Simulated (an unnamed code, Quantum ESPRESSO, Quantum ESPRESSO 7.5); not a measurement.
# Evanescent states of MgSe, zinc blende type, lattice constant set to 5.9 Å

Aim: how fast states decay in the gap of MgSe, zinc blende type, lattice constant set to 5.9 Å.

Program: Quantum ESPRESSO 7.5. Level of theory: plane-wave DFT, LDA, GBRV ultrasoft pseudopotentials (cross-check by the unnamed code with PAW datasets). Results are calculated unless marked as measured.

The structure was built from a prototype and need not be the compound's stable phase.

## 1. The starting structure

It takes space group F-43m (No. 216, cubic). The conventional cell has a = 5.900 Å, b = 5.900 Å, c = 5.900 Å, α = 90.00°, β = 90.00°, γ = 90.00°. Mg has 4 Se at 2.55 Å nearest. Se has 4 Mg at 2.55 Å nearest. Farther neighbours and most contacts between anions are not listed.

## 2. Self-consistent run

pwcond needs a cell whose third axis lies along the current and stands perpendicular to the other two.

File scf.in:

```
&control
  prefix = 'scf'
  outdir = './out'
  pseudo_dir = './pseudo'
  calculation = 'scf'
  tprnfor = .true.
/
&system
  ibrav = 0
  nat = 4
  ntyp = 2
  ecutwfc = 40
  ecutrho = 200
  occupations = 'fixed'
  nbnd = 20
/
&electrons
  conv_thr = 1e-09
  mixing_beta = 0.6
  electron_maxstep = 120
/
ATOMIC_SPECIES
  Mg  24.3050  mg_lda_v1.4.uspp.F.UPF
  Se  78.9710  se_lda_v1.uspp.F.UPF
CELL_PARAMETERS angstrom
  4.17193000900063 0.00000000000000 0.00000000000000
  0.00000000000000 4.17193000900063 0.00000000000000
  0.00000000000000 0.00000000000000 5.90000000000000
ATOMIC_POSITIONS crystal
  Mg  0.000000000000 0.000000000000 0.000000000000
  Se  0.500000000000 0.000000000000 0.250000000000
  Mg  0.500000000000 0.500000000000 0.500000000000
  Se  0.000000000000 0.500000000000 0.750000000000
K_POINTS automatic
  6 6 6 0 0 0
```

On the command line:

```console
OMP_NUM_THREADS=1 mpirun -n 2 pw.x -nk 2 -in scf.in > scf.out
```

What it wrote:

```text
Program PWSCF v.7.5 starts
[citation notice left out]

     Parallel version (MPI & OpenMP), running on       2 processor cores
     Number of MPI processes:                 2
     Threads/MPI process:                     1

     MPI processes distributed on     1 nodes
[...]
Current dimensions of program PWSCF are:
     Max number of different atomic species (ntypx) = 10
     Max number of k-points (npk) =  40000
     Max angular momentum in pseudopotentials (lmaxx) =  4
     Found identity + ( -0.5000 -0.5000 -0.5000) symmetry
     This is a supercell, fractional translations are disabled
     Message from routine setup:
     using ibrav=0 with symmetry is DISCOURAGED, use correct ibrav instead

     K-points division:     npool     =       2
     Subspace diagonalization in iterative solution of the eigenvalue problem:
     a serial algorithm will be used

     G-vector sticks info
     --------------------
     sticks:   dense  smooth     PW     G-vecs:    dense   smooth      PW
     Sum         989     793    241                33119    23613    3953

     Using Slab Decomposition

     bravais-lattice index     =            0
     lattice parameter (alat)  =       7.8838  a.u.
     unit-cell volume          =     692.9831 (a.u.)^3
     number of atoms/cell      =            4
     number of atomic types    =            2
     number of electrons       =        32.00
     number of Kohn-Sham states=           20
     kinetic-energy cutoff     =      40.0000  Ry
     charge density cutoff     =     200.0000  Ry
     scf convergence threshold =      1.0E-09
     mixing beta               =       0.6000
     number of iterations used =            8  plain     mixing
     Exchange-correlation= SLA  PZ   NOGX NOGC
                           (   1   1   0   0   0   0   0)

     celldm(1)=   7.883805  celldm(2)=   0.000000  celldm(3)=   0.000000
     celldm(4)=   0.000000  celldm(5)=   0.000000  celldm(6)=   0.000000

     crystal axes: (cart. coord. in units of alat)
               a(1) = (   1.000000   0.000000   0.000000 )
               a(2) = (   0.000000   1.000000   0.000000 )
               a(3) = (   0.000000   0.000000   1.414214 )

     reciprocal axes: (cart. coord. in units 2 pi/alat)
               b(1) = (  1.000000  0.000000  0.000000 )
               b(2) = (  0.000000  1.000000  0.000000 )
               b(3) = (  0.000000  0.000000  0.707107 )

     PseudoPot. # 1 for Mg read from file:
     ./pseudo/mg_lda_v1.4.uspp.F.UPF
     Pseudo is Ultrasoft, Zval = 10.0
     Generated by new atomic code, or converted to UPF format
     Using radial grid of  821 points,  7 beta functions with:
                l(1) =   0
                l(2) =   0
                l(3) =   0
                l(4) =   1
                l(5) =   1
                l(6) =   2
                l(7) =   2
     Q(r) pseudized with  8 coefficients,  rinner =    1.200   1.200   1.200
                                                       1.200   1.200

     PseudoPot. # 2 for Se read from file:
     ./pseudo/se_lda_v1.uspp.F.UPF
     Pseudo is Ultrasoft + core correction, Zval =  6.0
     Generated by new atomic code, or converted to UPF format
     Using radial grid of  877 points,  6 beta functions with:
                l(1) =   0
                l(2) =   0
                l(3) =   1
                l(4) =   1
                l(5) =   2
                l(6) =   2
     Q(r) pseudized with  8 coefficients,  rinner =    1.300   1.300   1.300
                                                       1.300   1.300

     atomic species   valence    mass     pseudopotential
     Mg               10.00    24.30500     Mg( 1.00)
     Se                6.00    78.97100     Se( 1.00)

      8 Sym. Ops. (no inversion) found

   Cartesian axes

     site n.     atom                  positions (alat units)
         1        Mg     tau(   1) = (   0.0000000   0.0000000   0.0000000  )
         2        Se     tau(   2) = (   0.5000000   0.0000000   0.3535534  )
         3        Mg     tau(   3) = (   0.5000000   0.5000000   0.7071068  )
         4        Se     tau(   4) = (   0.0000000   0.5000000   1.0606602  )

     number of k points=    40
                       cart. coord. in units 2pi/alat
        k(    1) = (   0.0000000   0.0000000   0.0000000), wk =   0.0092593
        k(    2) = (   0.0000000   0.0000000   0.1178511), wk =   0.0185185
        k(    3) = (   0.0000000   0.0000000   0.2357023), wk =   0.0185185
        k(    4) = (   0.0000000   0.0000000  -0.3535534), wk =   0.0092593
        k(    5) = (   0.0000000   0.1666667   0.0000000), wk =   0.0370370
        k(    6) = (   0.0000000   0.1666667   0.1178511), wk =   0.0740741
        k(    7) = (   0.0000000   0.1666667   0.2357023), wk =   0.0740741
        k(    8) = (   0.0000000   0.1666667  -0.3535534), wk =   0.0370370
        k(    9) = (   0.0000000   0.3333333   0.0000000), wk =   0.0370370
        k(   10) = (   0.0000000   0.3333333   0.1178511), wk =   0.0740741
[...]
k(   40) = (  -0.5000000  -0.5000000  -0.3535534), wk =   0.0092593

     Dense  grid:    33119 G-vectors     FFT dimensions: (  36,  36,  54)

     Smooth grid:    23613 G-vectors     FFT dimensions: (  32,  32,  45)

     Estimated max dynamical RAM per process >      97.93 MB

     Estimated total dynamical RAM >     187.76 MB

     Initial potential from superposition of free atoms

     starting charge      31.3995, renormalised to      32.0000
     Starting wfcs are   18 randomized atomic wfcs +    2 random wfcs

     total cpu time spent up to now is        1.3 secs

     per-process dynamical memory:    47.9 Mb

     Self-consistent Calculation

     iteration #  1     ecut=    40.00 Ry     beta= 0.60
     Davidson diagonalization with overlap
     ethr =  1.00E-02,  avg # of iterations =  5.9

     Threshold (ethr) on eigenvalues was too large:
     Diagonalizing with lowered threshold

     Davidson diagonalization with overlap
     ethr =  9.63E-04,  avg # of iterations =  1.3

     total cpu time spent up to now is        3.2 secs

     total energy              =    -336.78869296 Ry
     estimated scf accuracy    <       0.30488428 Ry

     iteration #  2     ecut=    40.00 Ry     beta= 0.60
[...]
total energy              =    -336.86009284 Ry
     estimated scf accuracy    <       0.02187507 Ry

     iteration #  3     ecut=    40.00 Ry     beta= 0.60
[...]
total energy              =    -336.86295217 Ry
     estimated scf accuracy    <       0.00160446 Ry

     iteration #  4     ecut=    40.00 Ry     beta= 0.60
[...]
total energy              =    -336.86298249 Ry
     estimated scf accuracy    <       0.00005898 Ry

     iteration #  5     ecut=    40.00 Ry     beta= 0.60
[...]
total energy              =    -336.86299644 Ry
     estimated scf accuracy    <       0.00000057 Ry

     iteration #  6     ecut=    40.00 Ry     beta= 0.60
[...]
total energy              =    -336.86299800 Ry
     estimated scf accuracy    <       0.00000004 Ry

     iteration #  7     ecut=    40.00 Ry     beta= 0.60
[...]
total energy              =    -336.86299802 Ry
     estimated scf accuracy    <          2.5E-09 Ry

     iteration #  8     ecut=    40.00 Ry     beta= 0.60
[...]
total energy              =    -336.86299802 Ry
     estimated scf accuracy    <          1.7E-09 Ry

     iteration #  9     ecut=    40.00 Ry     beta= 0.60
[...]
End of self-consistent calculation

          k = 0.0000 0.0000 0.0000 (  2935 PWs)   bands (ev):

   -70.6828 -70.6827 -38.1201 -38.1191 -38.1191 -38.1185 -38.1185 -38.1185
    -8.8375  -8.0541  -0.1433   1.7606   1.7606   2.9143   2.9144   2.9144
     5.3952   6.1558   7.6752   9.9713

          k = 0.0000 0.0000 0.1179 (  2939 PWs)   bands (ev):

   -70.6828 -70.6827 -38.1200 -38.1191 -38.1191 -38.1186 -38.1185 -38.1185
    -8.7911  -8.1139  -0.0150   1.8230   1.8230   2.4685   2.8161   2.8161
     5.9495   6.3529   7.7794   9.6698

          k = 0.0000 0.0000 0.2357 (  2942 PWs)   bands (ev):

   -70.6828 -70.6827 -38.1197 -38.1189 -38.1189 -38.1189 -38.1186 -38.1186
    -8.6605  -8.2711   0.3560   1.6754   2.0017   2.0017   2.5683   2.5683
     6.8806   6.9538   8.0741   9.0323

          k = 0.0000 0.0000-0.3536 (  2950 PWs)   bands (ev):

   -70.6827 -70.6827 -38.1193 -38.1193 -38.1188 -38.1188 -38.1188 -38.1188
    -8.4723  -8.4723   0.9357   0.9357   2.2684   2.2684   2.2684   2.2684
     7.3914   7.3914   8.4731   8.4731

          k = 0.0000 0.1667 0.0000 (  2946 PWs)   bands (ev):

   -70.6828 -70.6827 -38.1200 -38.1192 -38.1190 -38.1187 -38.1186 -38.1185
    -8.7467  -8.0548   0.0118   1.2406   1.8698   2.0374   2.7090   2.8920
     6.3099   6.6653   8.4273   9.6813

          k = 0.0000 0.1667 0.1179 (  2933 PWs)   bands (ev):

   -70.6828 -70.6827 -38.1200 -38.1192 -38.1190 -38.1189 -38.1186 -38.1185
    -8.7046  -8.1060   0.0575   1.3914   1.6664   1.9272   2.8089   2.8090
     6.5217   6.8436   8.5138   9.7725

[...]
highest occupied, lowest unoccupied level (ev):     2.9144    5.3952

!    total energy              =    -336.86299802 Ry
     estimated scf accuracy    <          9.6E-12 Ry

     The total energy is the sum of the following terms:
     one-electron contribution =    -232.94635751 Ry
     hartree contribution      =     116.81570284 Ry
     xc contribution           =     -91.61784700 Ry
     ewald contribution        =    -129.11449635 Ry

     convergence has been achieved in   9 iterations

     Forces acting on atoms (cartesian axes, Ry/au):

     atom    1 type  1   force =     0.00000000    0.00000000    0.00000000
     atom    2 type  2   force =     0.00000000    0.00000000    0.00000004
     atom    3 type  1   force =     0.00000000    0.00000000    0.00000000
     atom    4 type  2   force =     0.00000000    0.00000000   -0.00000004

     Total force =     0.000000     Total SCF correction =     0.000001
     SCF correction compared to forces is large: reduce conv_thr to get better values

[...]
=------------------------------------------------------------------------------=
   JOB DONE.
=------------------------------------------------------------------------------=
```

Run time: 13 s. Hardware: 2 MPI ranks of AMD EPYC 9R14 (Zen 4), shared host; peak memory 0.28 GiB; 26 s of CPU time.

Read from the output:

- free energy: -4583.2546 eV
- valence top, on the run's zero: 2.914 eV
- conduction bottom, on the run's zero: 5.395 eV
- gap by band count: 2.481 eV

The program's own clock; routines nest. Time by routine:

```
     routine  wall time (s)  calls
       PWSCF          12.26      1
   electrons          10.69      1
     c_bands           7.51     10
     cegterg           6.39    200
       h_psi              5    974
        fftw           4.28  26068
    vloc_psi           4.04    974
    sum_band           2.15     10
    init_run           1.17      1
        newd           1.07     10
      calbec            0.7   1254
h_psi:calbec           0.49    974
      hinit0           0.44      1
  add_vuspsi           0.43    974
```

The run needed 9 iterations to bring the estimated error under 1e-09 Ry.

(Continued in part 2 of 4.)

[Logs are printed without paths, hosts, clocks, repeated set-up lines and the standing remarks that a program may print on its own settings, such as how far it seeks lower states.]

[Hosts, paths, dates, database ids (printed as entryN), source tags and the programs' standing remarks are cut or masked in the printed files.]

[Maps of the electrostatic potential energy from the unnamed code leave out the sawtooth potential of an applied field or a dipole correction, so their vacuum need not be flat; planar profiles and work functions include it.]
